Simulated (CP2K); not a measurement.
**NEXAFS of 2-pyridone from linear-response TDDFT**

Aim: the absorption lines of gas-phase 2-pyridone (C K edge), atom by atom, and how they depend on functional, basis and the core-level correction.

Program: CP2K 2026.2. Level of theory: linear-response TDDFT with core-valence separation, all-electron GAPW. Results are calculated unless marked as measured.

This is a report of a sequence of runs, with most program output left out.

### Step 1. Set-up

Bond lengths: O1–C2 1.225 Å, C2–C3 1.487 Å, C3–C4 1.341 Å, C4–C5 1.445 Å, C5–C6 1.339 Å, C2–N7 1.375 Å, C6–N7 1.372 Å, C3–H8 1.081 Å, C4–H9 1.085 Å, C5–H10 1.085 Å, C6–H11 1.085 Å, N7–H12 1.012 Å. Angles: O1–C2–C3 121.3°, O1–C2–N7 122.9°, C3–C2–N7 115.8°, C2–C3–C4 119.6°, C2–C3–H8 117.1°, C4–C3–H8 123.3°, C3–C4–C5 120.7°, C3–C4–H9 120.9°, C5–C4–H9 118.4°, C4–C5–C6 119.8°, C4–C5–H10 118.8°, C6–C5–H10 121.4°, C5–C6–N7 120.2°, C5–C6–H11 122.8°.

### Step 2. Geometry

The start structure is a rough guess, built from the bonding pattern.

File run.inp:

```
&GLOBAL
  PROJECT mol
  RUN_TYPE GEO_OPT
  PRINT_LEVEL LOW
  PREFERRED_DIAG_LIBRARY SCALAPACK
&END GLOBAL
&MOTION
  &GEO_OPT
    OPTIMIZER BFGS
    MAX_ITER 60
    MAX_FORCE 6.0E-4
    MAX_DR 6.0E-3
    RMS_DR 3.0E-3
  &END GEO_OPT
&END MOTION
&FORCE_EVAL
  &DFT
    BASIS_SET_FILE_NAME BASIS_MOLOPT_UZH
    POTENTIAL_FILE_NAME POTENTIAL_UZH
    CHARGE 0
    &MGRID
      CUTOFF 320
      REL_CUTOFF 40
    &END MGRID
    &SCF
      EPS_SCF 1.0E-6
      MAX_SCF 60
    &END SCF
    &XC
      &XC_FUNCTIONAL PBE
      &END XC_FUNCTIONAL
    &END XC
  &END DFT
  &SUBSYS
    &CELL
      ABC 13 13 13
      PERIODIC XYZ
    &END CELL
    &TOPOLOGY
      &CENTER_COORDINATES
      &END CENTER_COORDINATES
    &END TOPOLOGY
    &COORD
      O     2.607600    0.390500    0.096500
      C     1.398300    0.199000    0.051600
      C     0.436800    1.332700    0.032300
      C    -0.880100    1.083700   -0.017000
      C    -1.373400   -0.273900   -0.051700
      C    -0.509000   -1.296200   -0.034400
      N     0.841000   -1.057900    0.016000
      H     0.852500    2.330600    0.059700
      H    -1.600800    1.894400   -0.032000
      H    -2.444700   -0.439900   -0.091400
      H    -0.824900   -2.333800   -0.058700
      H     1.496600   -1.829200    0.029200
    &END COORD
    &KIND O
      BASIS_SET TZV2P-MOLOPT-PBE-GTH-q6
      POTENTIAL GTH-PBE-q6
    &END KIND
    &KIND C
      BASIS_SET TZV2P-MOLOPT-PBE-GTH-q4
      POTENTIAL GTH-PBE-q4
    &END KIND
    &KIND N
      BASIS_SET TZV2P-MOLOPT-PBE-GTH-q5
      POTENTIAL GTH-PBE-q5
    &END KIND
    &KIND H
      BASIS_SET TZV2P-MOLOPT-PBE-GTH-q1
      POTENTIAL GTH-PBE-q1
    &END KIND
  &END SUBSYS
&END FORCE_EVAL
```

Command:

```sh
$ OMP_NUM_THREADS=4 cp2k.psmp -i run.inp -o run.out
```

Elapsed: 1.8 min, on 4 threads of Arm Neoverse V2, shared host; peak memory 1.3 GiB; 4.6 min of CPU time.

The optimisation converged. Bond lengths (Å): O1–C2 1.240, C2–C3 1.449, C2–N7 1.423, C3–C4 1.372, C4–C5 1.424, C5–C6 1.369, C6–N7 1.365, C–H 1.086 to 1.091, N–H 1.019.

### Step 3. C K edge, PBEh(45%), aug-cc-pVDZ

One atom of each bonding pattern is excited: C2 (bonded to C, N and O), C3 (bonded to 2 C and H), C4 (bonded to 2 C and H), C5 (bonded to 2 C and H) and C6 (bonded to C, N and H).

File run.inp:

```
&GLOBAL
  PROJECT mol
  RUN_TYPE ENERGY
  PRINT_LEVEL LOW
  PREFERRED_DIAG_LIBRARY SCALAPACK
&END GLOBAL
&FORCE_EVAL
  &DFT
    BASIS_SET_FILE_NAME EMSL_BASIS_SETS
    POTENTIAL_FILE_NAME POTENTIAL
    AUTO_BASIS RI_XAS MEDIUM
    CHARGE 0
    &MGRID
      CUTOFF 300
      REL_CUTOFF 50
      NGRIDS 5
    &END MGRID
    &QS
      METHOD GAPW
    &END QS
    &POISSON
      PERIODIC NONE
      PSOLVER WAVELET
    &END POISSON
    &SCF
      SCF_GUESS ATOMIC
      EPS_SCF 1.0E-07
      MAX_SCF 60
    &END SCF
    &XC
      &XC_FUNCTIONAL
        &HYB_GGA_XC_PBEH
          _BETA 0.45
        &END HYB_GGA_XC_PBEH
      &END XC_FUNCTIONAL
      &HF
        FRACTION 0.45
        &MEMORY
          MAX_MEMORY 6000
        &END MEMORY
      &END HF
    &END XC
    &XAS_TDP
      &DONOR_STATES
        DEFINE_EXCITED BY_INDEX
        ATOM_LIST 2 3 4 5 6
        STATE_TYPES 1s 1s 1s 1s 1s
        N_SEARCH 7
        LOCALIZE
      &END DONOR_STATES
      TAMM_DANCOFF T
      N_EXCITED 30
      GRID C 150 200
      &KERNEL
        RI_REGION 3
        &XC_FUNCTIONAL
          &HYB_GGA_XC_PBEH
            _BETA 0.45
          &END HYB_GGA_XC_PBEH
        &END XC_FUNCTIONAL
        &EXACT_EXCHANGE
          FRACTION 0.45
        &END EXACT_EXCHANGE
      &END KERNEL
    &END XAS_TDP
    &LOCALIZE
    &END LOCALIZE
  &END DFT
  &SUBSYS
    &CELL
      ABC 14 14 14
      PERIODIC NONE
    &END CELL
    &TOPOLOGY
      &CENTER_COORDINATES
      &END CENTER_COORDINATES
    &END TOPOLOGY
    &COORD
      O     2.660069    0.353384    0.095500
      C     1.425871    0.245821    0.049532
      C     0.450431    1.317653    0.032192
      C    -0.897985    1.068396   -0.015572
      C    -1.409555   -0.260234   -0.051092
      C    -0.514035   -1.296051   -0.035962
      N     0.826544   -1.044221    0.009034
      H     0.848313    2.329646    0.062003
      H    -1.597403    1.905434   -0.026319
      H    -2.476538   -0.460662   -0.087752
      H    -0.808044   -2.344199   -0.057229
      H     1.492332   -1.814967    0.025665
    &END COORD
    &KIND O
      BASIS_SET aug-cc-pVDZ
      POTENTIAL ALL
    &END KIND
    &KIND C
      BASIS_SET aug-cc-pVDZ
      POTENTIAL ALL
    &END KIND
    &KIND N
      BASIS_SET aug-cc-pVDZ
      POTENTIAL ALL
    &END KIND
    &KIND H
      BASIS_SET aug-cc-pVDZ
      POTENTIAL ALL
    &END KIND
  &END SUBSYS
&END FORCE_EVAL
```

Run time: 70 s. Hardware: 4 threads; peak memory 2.8 GiB; 3.4 min of CPU time.

206 basis functions. The leading line of an atom is its first one with 35 % of the strongest within 2.5 eV of its lowest line over the strength cut. The first lines with a strength over 0.0015, states within 0.01 eV together:

```
                     atom  energy (eV)  states  strength, one atom
C2 (bonded to C, N and O)       283.41       1              0.0630
                                285.51       1              0.0072
                                288.52       1              0.0034
                                289.50       2              0.0239
                                289.94       1              0.0125
                                290.14       2              0.0022
                                290.29       1              0.0027
 C3 (bonded to 2 C and H)       280.87       1              0.0399
                                283.71       1              0.0050
                                284.49       1              0.0075
                                285.12       1              0.0044
                                285.86       1              0.0033
                                285.99       1              0.0023
                                286.05       1              0.0040
 C4 (bonded to 2 C and H)       281.02       1              0.0532
                                284.44       1              0.0041
                                284.79       1              0.0116
                                285.73       1              0.0029
                                286.44       1              0.0025
                                286.56       1              0.0033
                                287.44       1              0.0036
 C5 (bonded to 2 C and H)       281.73       1              0.0305
                                282.86       1              0.0188
                                284.12       1              0.0099
                                285.41       1              0.0018
                                285.88       2              0.0047
                                287.04       2              0.0060
                                287.25       1              0.0034
C6 (bonded to C, N and H)       281.97       1              0.0570
                                285.37       1              0.0150
                                285.58       1              0.0023
                                286.92       1              0.0031
                                287.34       1              0.0041
                                287.44       1              0.0024
                                288.42       1              0.0086
```

On this uncorrected scale the thresholds (GW2X ionisation energy less its shift, from the run below) lie at C2 289.0, C3 286.3, C4 287.0, C5 286.4 and C6 288.0 eV; lines above them are discretised continuum.

Broadened with Gaussians of full width 0.5 eV, alike atoms added (oscillator strength per eV; rows of zeros left out):

```
E (eV)    sum     C2     C3     C4
280.25  0.001  0.000  0.001  0.000
280.50  0.021  0.000  0.016  0.005
280.75  0.107  0.000  0.063  0.044
281.00  0.161  0.000  0.062  0.099
281.25  0.077  0.000  0.016  0.056
281.50  0.050  0.000  0.001  0.008
281.75  0.121  0.000  0.000  0.000
282.00  0.131  0.000  0.000  0.000
282.25  0.048  0.000  0.000  0.000
282.50  0.014  0.000  0.000  0.000
282.75  0.032  0.001  0.000  0.000
283.00  0.047  0.019  0.000  0.000
283.25  0.097  0.090  0.001  0.000
283.50  0.113  0.107  0.006  0.000
283.75  0.046  0.032  0.009  0.000
284.00  0.024  0.003  0.005  0.001
284.25  0.030  0.000  0.008  0.006
284.50  0.034  0.000  0.014  0.016
284.75  0.034  0.000  0.008  0.024
285.00  0.031  0.001  0.008  0.013
285.25  0.047  0.007  0.008  0.002
285.50  0.055  0.014  0.006  0.003
285.75  0.042  0.007  0.011  0.006
286.00  0.031  0.001  0.017  0.004
286.25  0.020  0.000  0.009  0.006
286.50  0.019  0.000  0.004  0.011
286.75  0.032  0.000  0.015  0.006
287.00  0.057  0.000  0.032  0.002
287.25  0.060  0.001  0.026  0.007
287.50  0.051  0.001  0.016  0.017
287.75  0.045  0.001  0.015  0.016
288.00  0.047  0.004  0.010  0.015
288.25  0.062  0.006  0.005  0.014
288.50  0.070  0.008  0.008  0.008
288.75  0.049  0.006  0.011  0.005
289.00  0.040  0.006  0.006  0.011
289.25  0.082  0.024  0.013  0.019
289.50  0.132  0.048  0.033  0.012
289.75  0.126  0.041  0.026  0.004
290.00  0.113  0.033  0.008  0.014
290.25  0.093  0.019  0.004  0.033
290.50  0.053  0.008  0.004  0.025
```

### Step 4. GW2X correction, C K edge

Changed: GW2X switched on. The orbitals of the earlier run with this functional and basis are copied in, so most of the SCF is skipped.

run.inp, as its differences from that of step 3:

```diff
@@ -25,3 +25,3 @@
     &SCF
-      SCF_GUESS ATOMIC
+      SCF_GUESS RESTART
       EPS_SCF 1.0E-07
@@ -64,2 +64,4 @@
       &END KERNEL
+      &GW2X
+      &END GW2X
     &END XAS_TDP
```

Elapsed: 30 s, on 4 threads; peak memory 2.9 GiB.

The closing ENERGY line (-321.589 Ha) differs from the SCF total energy (-323.213 Ha); it is printed after the GW2X step and isn't used here.

Against PBEh(45%) in aug-cc-pVDZ, the leading lines move by +6.20 eV (C2, to 289.61), +5.71 eV (C3, to 286.58), +5.90 eV (C4, to 286.92), +5.77 eV (C5, to 287.50) and +5.80 eV (C6, to 287.77).

```
atom  GW2X shift (eV)  core ionisation energy (eV)  leading line (eV)  term value (eV)
  C2             6.20                       295.17             289.61             5.56
  C3             5.70                       292.04             286.58             5.46
  C4             5.90                       292.87             286.92             5.95
  C5             5.76                       292.17             287.50             4.67
  C6             5.80                       293.80             287.77             6.03
```

### Step 5. Another basis, C K edge

Changed: basis from aug-cc-pVDZ to 6-311G**.

run.inp, as its differences from that of step 3:

```diff
@@ -92,3 +92,3 @@
     &KIND O
-      BASIS_SET aug-cc-pVDZ
+      BASIS_SET 6-311G**
       POTENTIAL ALL
@@ -96,3 +96,3 @@
     &KIND C
-      BASIS_SET aug-cc-pVDZ
+      BASIS_SET 6-311G**
       POTENTIAL ALL
@@ -100,3 +100,3 @@
     &KIND N
-      BASIS_SET aug-cc-pVDZ
+      BASIS_SET 6-311G**
       POTENTIAL ALL
@@ -104,3 +104,3 @@
     &KIND H
-      BASIS_SET aug-cc-pVDZ
+      BASIS_SET 6-311G**
       POTENTIAL ALL
```

The job ended after 47 s (4 threads; peak memory 1.9 GiB).

Against PBEh(45%) in aug-cc-pVDZ, the leading lines move by -0.18 eV (C2, to 283.23), -0.27 eV (C3, to 280.60), -0.26 eV (C4, to 280.76), -0.25 eV (C5, to 281.48) and -0.26 eV (C6, to 281.71). The next line of C2 over the strength cut lies 2.05 eV higher, against 2.10.

```
                     atom  energy (eV)  states  strength, one atom
C2 (bonded to C, N and O)       283.23       1              0.0642
                                285.28       1              0.0084
                                287.91       1              0.0015
                                289.00       1              0.0202
 C3 (bonded to 2 C and H)       280.60       1              0.0410
                                283.61       1              0.0054
                                284.86       1              0.0177
                                286.04       1              0.0075
 C4 (bonded to 2 C and H)       280.76       1              0.0547
                                284.27       1              0.0045
                                285.04       1              0.0207
                                286.68       1              0.0052
 C5 (bonded to 2 C and H)       281.48       1              0.0313
                                282.68       1              0.0195
                                284.40       1              0.0177
                                286.08       1              0.0035
C6 (bonded to C, N and H)       281.71       1              0.0588
                                285.46       1              0.0025
                                285.54       1              0.0234
                                287.66       1              0.0075
```

### Step 6. Full TDDFT, C K edge

Changed: the Tamm–Dancoff approximation dropped. The orbitals of the earlier run with this functional and basis are copied in, so most of the SCF is skipped.

run.inp, as its differences from that of step 3:

```diff
@@ -25,3 +25,3 @@
     &SCF
-      SCF_GUESS ATOMIC
+      SCF_GUESS RESTART
       EPS_SCF 1.0E-07
@@ -50,3 +50,3 @@
       &END DONOR_STATES
-      TAMM_DANCOFF T
+      TAMM_DANCOFF F
       N_EXCITED 30
```

It took 30 s on 4 threads; peak memory 2.6 GiB; 86 s of CPU time.

Against PBEh(45%) in aug-cc-pVDZ, the leading lines stay where they were.

### Step 7. The C K edge level by level

```
           level  exact exchange (%)  C2 (eV)  C3 (eV)  C4 (eV)  C5 (eV)  C6 (eV)
       PBEh(45%)                  45   283.41   280.87   281.02   281.73   281.97
PBEh(45%) + GW2X                  45   289.61   286.58   286.92   287.50   287.77
```

Leading lines.

### Step 8. Outcome

```json
{
  "C 1s ionisation energy, PBEh(45%) + GW2X": "C2 295.17, C3 292.04, C4 292.87, C5 292.17 and C6 293.80 eV",
  "C K edge, leading lines, PBEh(45%) + GW2X": "C2 289.61 eV, C3 286.58 eV, C4 286.92 eV, C5 287.50 eV and C6 287.77 eV"
}
```

What this shows: At PBEh(45%) + GW2X the leading lines run from C3 (bonded to 2 C and H) to C2 (bonded to C, N and O) over 3.03 eV. Not shown: BHandHLYP + GW2X at the C K edge and BHandHLYP at the C K edge, which gave a spurious low root or one that runs against the share of exact exchange. Lines are vertical, at one geometry, with no vibrational structure. GW2X ionisation energies and lines can be off by 1 to 2 eV either way, and a good line position may hide errors that cancel. These values hold no scalar relativity, about 0.1 eV for C 1s. Rydberg lines, and the discretised continuum above threshold, depend on the basis and the box.

[Logs are printed without paths, hosts, clocks, repeated set-up lines and the standing remarks that a program may print on its own settings, such as how far it seeks lower states.]

[Hosts, paths, dates, database ids (printed as entryN), source tags and the programs' standing remarks are cut or masked in the printed files.]
